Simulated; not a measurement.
## NaLiSn2P2 (built on the sites of a database entry of NaSnP): phonon inputs changed

Aim: a phonon run on NaLiSn2P2 (built on the sites of a database entry of NaSnP) at the usual settings, then tests of other inputs against it.

Calculated with an electronic-structure code; DFT LDA, scalar-relativistic, plane waves, norm-conserving pseudopotentials.

The structure was built from a prototype and need not be the compound's stable phase.

## 1. Starting point

The structure is trigonal, space group P3m1 (No. 156). The conventional cell has a = 3.813 Å, b = 3.813 Å, c = 10.688 Å, α = 90.00°, β = 90.00°, γ = 120.00°. Li has 3 P at 2.63 Å nearest. Nearest to Na lie 3 P at 2.88 Å. Nearest to Sn lie 3 P at 2.59 Å. Nearest to Sn lie 3 P at 2.57 Å. P has 3 Sn at 2.57 Å and 3 Na at 2.88 Å nearest. Nearest to P lie 3 Sn at 2.59 Å and 3 Li at 2.63 Å. Farther neighbours are not listed.

## 2. Linear response at the zone centre

The cell comes from relaxations at this level that are not shown. The zone centre comes first: it holds the modes that light can see, as far as symmetry allows. No field response is asked.

input.yaml reads:

```yaml
crystal:
  lattice:
    - [3.8134286298, 2.9423e-06, 0.0]
    - [-1.906716863, 3.3025245978, 0.0]
    - [0.0, 0.0, 10.687504274]
  atoms:
    - { symbol: Li, position: [0.3333333333, 0.6666666667, 0.2752322242] }
    - { symbol: Na, position: [0.6666666667, 0.3333333333, 0.7747495844] }
    - { symbol: Sn, position: [0.0, 0.0, 0.0133794126] }
    - { symbol: Sn, position: [0.0, 0.0, 0.4766190323] }
    - { symbol: P, position: [0.3333333333, 0.6666666667, 0.6012402626] }
    - { symbol: P, position: [0.6666666667, 0.3333333333, 0.1403814837] }
kpoints:
  mp_grid: { grid: [9, 9, 4] }
hamiltonian:
  xc: lda
  pseudopotentials: { kind: nc }
scf:
  occupations: { method: gaussian, width: 0.01 }
output:
  eigenvalues: true
phonons:
  method: dfpt
```

Launch:

```console
> dft run input.yaml --threads 8 --pin off --max-ram 14336MiB --backend cpu --events-out ev --progress --plain --runs-dir out
```

What it wrote:

```text
Engine: dft, aarch64-unknown-linux-gnu
Pseudopotentials: kind: nc
Pseudopotential: Li, nc, valence charge 3, recommended cutoff 1006.821291 eV (normal), Li.nc.paw (PseudoDojo's, or run here from an input of PseudoDojo's: the run reads no file of this project's for it)
Pseudopotential: Na, nc, valence charge 9, recommended cutoff 1197.300995 eV (normal), Na.nc.paw (PseudoDojo's, or run here from an input of PseudoDojo's: the run reads no file of this project's for it)
Pseudopotential: Sn, nc, valence charge 14, recommended cutoff 979.609905 eV (normal), Sn.nc.paw (PseudoDojo's, or run here from an input of PseudoDojo's: the run reads no file of this project's for it)
Pseudopotential: P, nc, valence charge 5, recommended cutoff 653.07327 eV (normal), P.nc.paw (PseudoDojo's, or run here from an input of PseudoDojo's: the run reads no file of this project's for it)
Functional definition: SPW92
  exchange = slater_x
  correlation = pw_c
Crystal: 6 atoms, lattice volume = 134.598 Å³
Basis set: ecut = 1197.300995 eV, 12685 PW (Γ), exchange–correlation on 90×90×250 points (8 copies of the dense FFT grid, shifted against one another)
Bands: 31, of which v1, the nominal top of the filled ones, is band 25 counted from 1 (24 counted from 0)
Symmetry: 6 space group operations
k-points: 95 of 324 (irreducible under 2 space group operations, time reversal used)
Non-local potential: Li, projectors of the file, l = 0: 2, l = 1: 2
Non-local potential: Na, projectors of the file, l = 0: 2, l = 1: 2
Non-local potential: Sn, projectors of the file, l = 0: 2, l = 1: 2, l = 2: 2
Non-local potential: P, projectors of the file, l = 0: 2, l = 1: 2, l = 2: 2
Initial density: superposition of atomic densities (chi_scale 0.1, normalization cell, long waves kept (reshape's long-wave potential 0.59 eV rms))
Initial wavefunctions: pseudopotential atomic-orbital guess
Functional: x = slater, c = lda
SCF iter   1: F=—  HF=-6093.399912 eV  |F-HF|=—  |Δ(HF+E_count)|=         —  Δρ=4.41e-2  dr2=7.05e0  ethr=3.10e-3  ⟨swp⟩=7.9  Hψ=13828  notcnv=0
preconditioner: auto → Resta (q_TF=auto, 2.313 Å⁻¹)  ε∞=4.5  [insulator: Δε(μ)=0.263 eV  Ē_g=7.623 eV  σ=0.010 eV  W_gap=1.00  n_scr=36 (ndim 8)  ℏωp=14.3 eV  f_vac=0.000  D(μ)=0.00/eV (n_scr^D=0)  ε∞_Penn≈4.5]
SCF iter   2: F=—  HF=-6091.944401 eV  |F-HF|=—  |Δ(HF+E_count)|=    1.46e0  Δρ=1.73e-2  dr2=6.63e-1  ethr=3.10e-3  ⟨swp⟩=3.5  Hψ=7632  notcnv=0  defer=143
SCF iter   3: F=—  HF=-6091.751284 eV  |F-HF|=—  |Δ(HF+E_count)|=   1.93e-1  Δρ=7.80e-3  dr2=1.32e-1  ethr=1.33e-3  ⟨swp⟩=3.2  Hψ=4473  notcnv=0  defer=143
SCF iter   4: F=—  HF=-6091.716270 eV  |F-HF|=—  |Δ(HF+E_count)|=   3.50e-2  Δρ=2.67e-3  dr2=1.30e-2  ethr=2.65e-4  ⟨swp⟩=3.1  Hψ=4226  notcnv=0  defer=143
SCF iter   5: F=—  HF=-6091.713156 eV  |F-HF|=—  |Δ(HF+E_count)|=   3.11e-3  Δρ=5.41e-4  dr2=4.70e-4  ethr=2.60e-5  ⟨swp⟩=3.3  Hψ=4851  notcnv=0  defer=138
SCF iter   6: F=—  HF=-6091.713147 eV  |F-HF|=—  |Δ(HF+E_count)|=   8.86e-6  Δρ=1.83e-4  dr2=4.15e-5  ethr=9.39e-7  ⟨swp⟩=2.0  Hψ=4929  notcnv=0  defer=138
SCF iter   7: F=—  HF=-6091.713147 eV  |F-HF|=—  |Δ(HF+E_count)|=   2.27e-7  Δρ=3.35e-5  dr2=1.58e-6  ethr=8.29e-8  ⟨swp⟩=2.0  Hψ=5166  notcnv=0  defer=138
SCF iter   8: F=—  HF=-6091.712920 eV  |F-HF|=—  |Δ(HF+E_count)|=   2.27e-4  Δρ=8.62e-6  dr2=1.43e-7  ethr=3.15e-9  ⟨swp⟩=2.0  Hψ=4906  notcnv=0  defer=138
SCF iter   9: F=—  HF=-6091.712920 eV  |F-HF|=—  |Δ(HF+E_count)|=   2.32e-9  Δρ=2.56e-6  dr2=9.19e-9  ethr=2.87e-10  ⟨swp⟩=2.0  Hψ=4507  notcnv=0  defer=138
SCF iter  10: F=—  HF=-6091.712920 eV  |F-HF|=—  |Δ(HF+E_count)|=  2.36e-11  Δρ=5.44e-7  dr2=4.81e-10  ethr=1.84e-11  ⟨swp⟩=2.1  Hψ=4710  notcnv=0  defer=138
SCF iter  11: F=—  HF=-6091.712920 eV  |F-HF|=—  |Δ(HF+E_count)|=  2.73e-11  Δρ=1.49e-7  dr2=2.61e-11  ethr=1.00e-12  ⟨swp⟩=2.1  Hψ=4589  notcnv=0  defer=138
SCF iter  12: F=-6091.712920 eV  HF=-6091.712920 eV  |F-HF|=0.00e0  |Δ(HF+E_count)|=  1.82e-12  Δρ=3.37e-8  dr2=2.56e-12  ethr=1.00e-12  ⟨swp⟩=16.6  Hψ=19593  notcnv=0
SCF 1 converged in 12 iterations: F = -6091.712920 eV  dr2 = 2.56e-12
DFPT response loops at Γ: preconditioner auto → Resta (q_TF=auto, 2.313 Å⁻¹)  ε∞=17.4 (no band partly filled); β = 1.00, the filter's whole step (`scf.mixing.beta` (0.50) is not read by the response loops at its default; to damp them type it under 1.00, their step now; it binds the ground state too); Broyden in place of MSR1
SCF converged after 12 iterations
Free energy (F): -6091.712920 eV
Harris-Foulkes:  -6091.712920 eV  (|F-HF|=0.00e0)
Internal energy: -6091.712920 eV  (E = F + TS)
E sigma→0 (E₀):  -6091.712920 eV
Fermi energy:    7.258532 eV
--- Per-component energies (eV) ---
  E_band       = -518.095792
  E_kinetic    = 3579.063727
  E_local      = -4794.298237  (includes V_loc(G=0)·N_el)
  E_nonlocal   = -1676.174673
  E_hartree    = 1737.661074
  E_xc         = -1518.772247
  E_vxc        = -1102.008718  (∫ρ·V_xc dr)
  E_ewald      = -3419.192564
  E_smearing   = -0.000000  (= −TS)
  E_closure    = 0.000000  (closes the sum)
  Σ components = -6091.712920   (vs F -6091.712920, Δ=0.00e0)
--- Band table (eV; the first three rows and the last of 95) ---
  k-point 0: bands = [... 21 lower, 6.1959, 6.3639, 6.3639, 7.1476, 8.2951, 8.9339, 10.1972, 10.1972, ... 2 higher]
  k-point 1: bands = [... 21 lower, 6.1962, 6.3636, 6.3636, 6.5599, 8.5575, 8.9229, 10.1918, 10.1918, ... 2 higher]
  k-point 2: bands = [... 21 lower, 6.1966, 6.1966, 6.3634, 6.3634, 8.7246, 8.9015, 10.1864, 10.1864, ... 2 higher]
  k-point 94: bands = [... 21 lower, 3.4692, 3.6360, 5.6672, 5.9617, 8.3261, 8.7577, 9.3183, 9.4574, ... 2 higher]
--- Phonons (Γ-DFPT): 12 representative perturbations + reference, on 95 of 324 k-points (Σ response iterations 46) ---
  k mesh reduced under 2 symmetry operations, with k and −k counted as one. Each operation leaves every solved perturbation unchanged. A smaller set is not used because it would not reduce the number of displacements times k-points to solve
  ASR residual: 5.271e-5 → 0.000e0 eV/Å²; symmetrization residual: 6.905e-5 eV/Å²
  ASR residual per site (eV/Å²): 1.09e-5 5.27e-5 2.97e-5 4.07e-5 7.55e-6 1.03e-5
  Γ frequencies (cm⁻¹): 0.00 0.00 0.00 40.82 40.82 63.75 108.63 108.63 165.01 173.59 173.59 259.58 259.58 272.24 274.30 274.30 301.94 321.43
  non-analytic LO–TO correction: not included (Born effective charges unavailable; polar crystals: no LO–TO splitting at Γ)
```

It took 3.9 min on 8 threads of Arm Neoverse V2, shared host; peak memory 5.1 GiB.

Numbers from this step:

* gap on the k-mesh: 0.1988 eV
* volume per atom: 22.43 Å³
* sum-rule residual before enforcement: 5.27e-5 eV/Å²
* point group: 3m
* highest optical mode at the zone centre (no LO-TO term): 321.4 cm⁻¹
* lowest optical zone-centre mode: 40.82 cm⁻¹

Without the LO-TO term. Patterns of degenerate modes are one choice out of their space. The modes at Γ (shares of kinetic energy by element, %):

```
mode  frequency (cm⁻¹)  symmetry  Li %  Na %  Sn %  P %
   1               0.0  acoustic     2     7    72   19
   2               0.0  acoustic     2     7    72   19
   3               0.0  acoustic     2     7    72   19
   4              40.8         E     1     3    76   19
   5              40.8         E     1     3    76   19
   6              63.8        A1     0     1    79   20
   7             108.6         E     0    88    11    0
   8             108.6         E     0    88    11    0
   9             165.0        A1     2    88     7    3
  10             173.6         E    92     0     6    1
  11             173.6         E    92     0     6    1
  12             259.6         E     4     0    17   79
  13             259.6         E     4     0    17   79
  14             272.2        A1    84     2     1   12
  15             274.3         E     1     1    18   81
  16             274.3         E     1     1    18   81
  17             301.9        A1     4     0    23   73
  18             321.4        A1     7     1    17   75
```

Displacements in mode 4 (40.8 cm⁻¹), the largest set to 1:
```
Li1  0.00  0.65  0.00
Na2  0.00 -0.66  0.00
Sn3  0.00  1.00  0.00
Sn4  0.00 -0.92  0.00
P5   0.00 -0.91  0.00
P6   0.00  0.97  0.00
```

Displacements in mode 10 (173.6 cm⁻¹), the largest set to 1:
```
Li1 -0.26  1.00  0.00
Na2 -0.01  0.03  0.00
Sn3  0.02 -0.06  0.00
Sn4  0.00 -0.01  0.00
P5   0.01 -0.03  0.00
P6  -0.01  0.05  0.00
```

Before it was imposed, the acoustic sum rule was missed by 5.3e-5 eV/Å². Small misses are needed for a sound result but don't prove that mesh and cutoff are converged. The lowest optical mode is real, 40.8 cm⁻¹.

(Part 1 of 3 ends here.)

[Logs are printed without paths, hosts, clocks, repeated set-up lines and the standing remarks that a program may print on its own settings, such as how far it seeks lower states.]

[Hosts, paths, dates, database ids (printed as entryN), source tags and the programs' standing remarks are cut or masked in the printed files.]
